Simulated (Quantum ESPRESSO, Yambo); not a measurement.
# Quasiparticle gap of BiSCl (1T monolayer (Janus)) in Yambo, part 3 of 3

Aim: the G0W0 gap of BiSCl (1T monolayer (Janus)) on PBE with spin-orbit coupling, step by step.

Quantum ESPRESSO 7.5 and Yambo 5.3.0; PBE and many-body steps on it, plane waves. Known limits of the many-body steps: not at the basis limit.

So far. Step 3 (Bands along the symmetry lines): The gap is 1.271 eV, +0.002 eV from the run before at this level. Step 4 (Empty states on the mesh, 6×6×1 mesh, 268 bands): On this mesh the gap is 1.299 eV. The earlier step found 1.268 eV, so this mesh misses an edge.

**6. Screening and self-energy, 6×6×1 mesh, 268 bands, screening to 108.8 eV**

Now the one-shot GW correction: screening in the RPA, then the self-energy of the levels asked for.

This step: G0W0 on PBE with spin-orbit coupling, plane waves, norm-conserving pseudopotentials.

Contents of gw3.in:

```
HF_and_locXC
gw0
dyson
ppa
em1d
rim_cut
rim_w
RandQpts= 3000000
RandGvec= 100 RL
CUTGeo= "slab z"
RandGvecW= 9 RL
EXXRLvcs= 76 Ry
VXCRLvcs= 304 Ry
Chimod= "HARTREE"
% BndsRnXp
 1 | 268 |
%
NGsBlkXp= 8 Ry
% LongDrXp
 1 | 1 | 0 |
%
% GbndRnge
 1 | 268 |
%
DysSolver= "n"
ExtendOut
PPAPntXp= 27.21138 eV
% QPkrange
 2 | 2 | 33 | 40 |
 1 | 1 | 33 | 40 |
%
```

On the command line:

```console
$ OMP_NUM_THREADS=1 mpirun -n 4 yambo -F gw3.in -J gw3 -C gw3 > gw3.log
```

The log of the run:

```text
 Yambo, version 5.3.0

 [02] CORE Variables Setup
 =========================

  [... cell, symmetries and grids as in the set-up ...]

  [02.05] Energies & Occupations
  ==============================

  [X] === General ===
  [X] Electronic Temperature                        :  0.000000  0.000000 [eV K]
  [X] Bosonic    Temperature                        :  0.000000  0.000000 [eV K]
  [X] Finite Temperature mode                       : no
  [X] El. density                                   :  0.16757E+24 [cm-3]
  [X] Fermi Level                                   : -1.968300 [eV]

  [X] === Gaps and Widths ===
  [X] Conduction Band Min                           :  1.299145 [eV]
  [X] Valence Band Max                              :  0.000000 [eV]
  [X] Filled Bands                                  :   36
  [X] Empty Bands                                   :   37  268
  [X] Direct Gap                                    :  1.574943 [eV]
  [X] Direct Gap localized at k                     :  1
  [X] Indirect Gap                                  :  1.299145 [eV]
  [X] Indirect Gap between kpts                     :  2  1
  [X] Last valence band width                       :  0.637515 [eV]
  [X] 1st conduction band width                     :  1.784656 [eV]

 [03] Transferred momenta grid and indexing
 ==========================================

 IBZ Q-points                                      :   7
 BZ  Q-points                                      :   36

 K/Q-points units:
 rlu = crystal or reduced units; cc = cartesian coordinates; iku = interal k-units

 Q [1]          [rlu]:  0.000000  0.000000  0.000000
 Q [2]          [rlu]:  0.93832E-17  0.16667       0.0000
 Q [3]          [rlu]:  0.18766E-16  0.33333       0.0000
 Q [4]          [rlu]: -0.28150E-16 -0.50000       0.0000
 Q [5]          [rlu]:  0.166667  0.166667  0.000000
 Q [6]          [rlu]:  0.166667  0.333333  0.000000
 Q [7]          [rlu]:  0.333333  0.333333  0.000000

 [04] Coloumb potential Random Integration (RIM)
 ===============================================

 Performing RIM of v_slab

  [04.01] RIM initialization
  ==========================

  * Diagonal components only detected *

  8 x (sBL volume)        :  0.038021 [a.u.]
  sBZ random points       :  3000000
  Points outside the sBZ  :  24001124
  RL volume               :  0.171097 [a.u.]
  Integrated volume       :  0.171089 [a.u.]

  [04.02] RIM integrals
  =====================

  Gamma point sphere radius             :  0.036946 [a.u.]
  Points outside the sphere             :  2398760
  [Int_sBZ(q=0) 1/q^2]*(Vol_sBZ)^(-1/3) =:  7.452691
                                 should be <:  7.795600

  Summary of Coulomb integrals for non-metallic bands |Q|[au] RIM/Bare

  Q [1] 0.100000E-4 0.956013 * Q [2] 0.157347 0.981179
  Q [5] 0.272533 1.019390 * Q [3] 0.314695 1.020195
  Q [6] 0.416302 1.016515 * Q [4] 0.472042 1.014282
  Q [7] 0.545067 1.010991
  Non-periodic chartesian directions : none
  Optical renormalization            :  28.34589 [au]
  Polarizability dimension           : length

 [05] Coloumb potential CutOffslab
 =================================

 Cut directionsZ
 Slab Cutoff:Z
 Symmetry test passed : yes

 [06] Dipoles
 ============

  [06.01] Setup: observables and procedures
  =========================================

  [WARNING] [x,Vnl] slows the Dipoles computation. To neglect it rename the ns.kb_pp file

 [07] Dynamic Dielectric Matrix (PPA)
 ====================================

 [WR./gw3//ndb.pp]---------------------------------------------------------------
  Brillouin Zone Q/K grids (IBZ/BZ)                :    7   36    7   36
  RL vectors                                       :  19379 [WF]
  Coulomb cutoff potential                         : slab z
  Electronic Temperature                           :  0.000000 [K]
  Bosonic    Temperature                           :  0.000000 [K]
  PPA    diel. fun.  energies                      : Perdew, Burke & Ernzerhof(X)+Perdew, Burke & Ernzerhof(C)
  wavefunctions                                    : Perdew, Burke & Ernzerhof(X)+Perdew, Burke & Ernzerhof(C)
  Global Gauge                                     : length
  X matrix size                                    :   571
  X band range                                     :    1  268
  X e/h energy range                               : -1.000000 -1.000000 [eV]
  X Time ordering                                  : R
  X Hxc Kernel                                     : HARTREE
  X Drude frequency                                :  0.000000  0.000000
  X poles                                          :  100.0000 [o/o]
  RL vectors in the sum                            :  19379
  [r,Vnl] included                                 : yes
  Field direction                                  :  0.707107E-5  0.707107E-5   0.00000
  BZ energy Double Grid                            : no
  BZ energy DbGd points                            : 0
  BZ Q point size factor                           : -1.000000
  X Optical Averaged directions                    : none

 [08] Local Exchange-Correlation + Non-Local Fock
 ================================================

 [VXC] Plane waves :  129805
 [EXS] Plane waves :  16279

 QP @ state[ 1 ] K range:  1  2
 QP @ state[ 1 ] b range:   33   40

 [xc] Functional : Perdew, Burke & Ernzerhof(X)+Perdew, Burke & Ernzerhof(C)
 [xc] LIBXC used to calculate xc functional
  PP Number of Atomic Species                      :  3
  NLCC RL compoments                               :  129805
  PP Number of Atomic Species                      :  3
  NLCC RL compoments                               :  129805

 [xc] E_xc :  -22.11551 [Ha]
      E_xc :  -44.23101 [Ry]

  Local XC kind (lXC) : Perdew, Burke & Ernzerhof(X)+Perdew, Burke & Ernzerhof(C)
  Non-Local XC kind (nlXC) : Hartree-Fock

  Corrections @ K [1] :  [eV]
 <33|nlXC|33> = -15.66573  0.16787E-17 <33|lXC|33> = -13.07982  0.12446E-17
 <34|nlXC|34> = -15.66573  0.58274E-17 <34|lXC|34> = -13.07982 -0.41258E-17
 <35|nlXC|35> = -14.75037 -0.62371E-17 <35|lXC|35> = -12.40296  0.000000
 <36|nlXC|36> = -14.75037  0.18318E-17 <36|lXC|36> = -12.40296  0.75527E-15
 <37|nlXC|37> = -9.225269 -0.28030E-18 <37|lXC|37> = -12.06405  0.000000
 <38|nlXC|38> = -9.225269 -0.68200E-19 <38|lXC|38> = -12.06405  0.000000
 <39|nlXC|39> = -7.738538 -0.28939E-19 <39|lXC|39> = -11.52632 -0.18882E-15
 <40|nlXC|40> = -7.738538 -0.73823E-18 <40|lXC|40> = -11.52632  0.94408E-16

  Corrections @ K [2] :  [eV]
 <33|nlXC|33> = -16.50876 -0.11749E-16 <33|lXC|33> = -13.42099  0.000000
 <34|nlXC|34> = -16.45583 -0.11188E-17 <34|lXC|34> = -13.38354  0.000000
 <35|nlXC|35> = -15.53432  0.97575E-17 <35|lXC|35> = -13.31524 -0.18882E-15
 <36|nlXC|36> = -15.63497 -0.11665E-17 <36|lXC|36> = -13.28222 -0.94408E-16
 <37|nlXC|37> = -9.518274 -0.26095E-17 <37|lXC|37> = -12.54564  0.18882E-15
 <38|nlXC|38> = -9.330974  0.61573E-18 <38|lXC|38> = -12.45705 -0.18882E-15
 <39|nlXC|39> = -7.650334  0.72476E-18 <39|lXC|39> = -11.54499  0.000000
 <40|nlXC|40> = -7.585626 -0.22631E-17 <40|lXC|40> = -11.45913 -0.94408E-16

 [09] Dyson equation: Newton solver
 ==================================

  [09.01] RIM-W interpolation
  ===========================

  [WARNING] RIM-W works only for 2D semiconductors with slab cutoff
  Found compatible q grid: 2D
  q_min[ 1 ]:  0.16667      0.29923E-11   0.0000     [rlu]
   0.166667  0.083333  0.000000 [iku]
  q_min[ 2 ]:  0.93832E-17  0.16667       0.0000     [rlu]
   0.93832E-17  0.16667       0.0000     [iku]
  G-vectors :   9
  G-vectors loaded:   61
  Number of interpolated frequencies:  2

  Evaluating coefficients q = 0
  Evaluating coefficients q = 0

  [09.02] RIM-W integrals
  =======================

  8 x (sBL volume)        :  0.038021 [a.u.]
  sBZ random points       :  3000000
  Points outside the sBZ  :  24001124
  RL volume               :  0.171097 [a.u.]
  Integrated volume       :  0.171089 [a.u.]

  [09.03] RIM integrals
  =====================

  Comparison between head Wc = W - v averages: < Wc > [au] RIM-W/RIM

   < -Wc [Q = 1] > 0.269441E-1 0.265876E-4 * < -Wc [Q = 2] > 0.005103 0.004946
   < -Wc [Q = 3] > 0.987776E-3 0.970693E-3 * < -Wc [Q = 4] > 0.340525E-3 0.337260E-3
   < -Wc [Q = 5] > 0.001425 0.001395 * < -Wc [Q = 6] > 0.475484E-3 0.470090E-3
   < -Wc [Q = 7] > 0.225143E-3 0.223217E-3

  Comparison between head Wc = W - v averages: < Wc > [au] RIM-W/RIM

   < -Wc [G = 1,G`=0] > 0.269441E-1 0.265876E-4 * < -Wc [G = 2,G`=0] >-0.001610 0.000000
   < -Wc [G = 3,G`=0] >-0.001610 0.000000 * < -Wc [G = 4,G`=0] > 0.222937E-5  0.00000
   < -Wc [G = 5,G`=0] > 0.219940E-5  0.00000 * < -Wc [G = 6,G`=0] > 0.112937E-3  0.00000
   < -Wc [G = 7,G`=0] > 0.112972E-3  0.00000 * < -Wc [G = 8,G`=0] >-0.189765E-4  0.00000
   < -Wc [G = 9,G`=0] >-0.189783E-4  0.00000

 [10] G0W0 (W PPA)
 =================

 [  GW  ] Bands range     :    1  268
 [GW/PPA] G damping       :  0.100000 [eV]

 QP @ state[ 1 ] K range:  1  2
 QP @ state[ 1 ] b range:   33   40

  Sc/G bands                                       :    1  268
  Sc/G damping                                     :  0.100000 ev
  Sc bands terminator                              : no
  Sx RL components                                 :  16279

  QP @ state[ 1 ] K range                          :  1  2
  QP @ state[ 1 ] b range                          :   33   40
  GF energies kind                                 : Perdew, Burke & Ernzerhof(X)+Perdew, Burke & Ernzerhof(C)
  GF WF`s kind                                     : Perdew, Burke & Ernzerhof(X)+Perdew, Burke & Ernzerhof(C)
  Xs energies kind                                 : Perdew, Burke & Ernzerhof(X)+Perdew, Burke & Ernzerhof(C)
  Xs WF`s kind                                     : Perdew, Burke & Ernzerhof(X)+Perdew, Burke & Ernzerhof(C)

 [14] Game Over & Game summary
```

Hardware: 4 MPI ranks of Intel Xeon 6975P-C (Granite Rapids), shared host.

Numbers from this step:

```yaml
g0w0_gap_on_the_points_computed: 2.601 eV
starting_gap_on_the_mesh: 1.299 eV
k_of_the_valence_top: 0, 0.1667, 0
k_of_the_conduction_bottom: 0, 0, 0
least_direct_g0w0_gap_on_the_computed_points: 2.924 eV
z_at_the_valence_top: 0.7537
z_at_the_conduction_bottom: 0.7814
```

The gap on the mesh goes from 1.30 eV to 2.60 eV, a correction of +1.30 eV. The start differs from the 1.27 eV found before because the two sample other k points.

Limits: finite bands, cutoff and mesh. v1 is the top filled band, c1 the lowest empty one. The levels before and after the correction (eV, zero at the valence-band top of each column):

```
           conduction bottom  valence top
Kohn-Sham               1.30         0.00
     G0W0               2.60         0.00
```

```
                    level  energy (eV)
Kohn-Sham            Γ v3       -0.829
Kohn-Sham         Γ v2-v1       -0.276
Kohn-Sham         Γ c1-c2        1.299
Kohn-Sham            Γ c3        3.171
Kohn-Sham  (0 0.167 0) v3       -0.992
Kohn-Sham  (0 0.167 0) v2       -0.010
Kohn-Sham  (0 0.167 0) v1        0.000
Kohn-Sham  (0 0.167 0) c1        1.784
Kohn-Sham  (0 0.167 0) c2        1.977
Kohn-Sham  (0 0.167 0) c3        3.508
     G0W0            Γ v3       -0.842
     G0W0         Γ v2-v1       -0.323
     G0W0         Γ c1-c2        2.601
     G0W0            Γ c3        4.553
     G0W0  (0 0.167 0) v3       -1.084
     G0W0  (0 0.167 0) v2        0.000
     G0W0  (0 0.167 0) v1       -0.007
     G0W0  (0 0.167 0) c1        3.159
     G0W0  (0 0.167 0) c2        3.368
     G0W0  (0 0.167 0) c3        4.882
```

**7. Where the time went**

Times are wall times on the hardware named with each run, good to a factor of about two.

```
                          step     time  memory (GiB)
                  ground state     71 s           1.7
bands along the symmetry lines     41 s           1.1
      empty states on the mesh  2.6 min           3.3
```

**8. Outcome**

```
PBE gap                              : 1.27 eV, indirect
G0W0 gap on the mesh                 : 2.60 eV
G0W0 gap over the zone (rigid shift) : 2.57 eV
GW settings                          : 6×6×1 mesh, 268 bands, screening to 108.8 eV, Godby-Needs plasmon pole
known limits                         : not at the basis limit
```

**Reading.** G0W0 moves the gap on the mesh from 1.30 eV to 2.60 eV (+1.30 eV), with Z of 0.75 and 0.78 at the edges. The mesh misses the band edges by 0.03 eV in all; a rigid shift gives 2.57 eV for the zone. Only 2 of the mesh's irreducible points were corrected, so a valley elsewhere could overtake. The dearest step here is «screening and self-energy». Bands and cutoff are finite, so the gap is not at the basis limit. The miss can reach some tenths of an eV and take either sign; the mesh is an error of its own. In the G0W0 run levels were corrected at 2 k points alone, so a gap called «on the mesh» is the least over those, and an edge elsewhere would be missed.

[Paths, hosts, dates, memory and timing lines, banners, echoed tables and standing remarks are left out of the program output.]

[Logs are printed without paths, hosts, clocks, repeated set-up lines and the standing remarks that a program may print on its own settings, such as how far it seeks lower states.]

[Runs of the session that timed out or met a known fault of the program may be left out.]

[Hosts, paths, dates, database ids (printed as entryN), source tags and the programs' standing remarks are cut or masked in the printed files.]
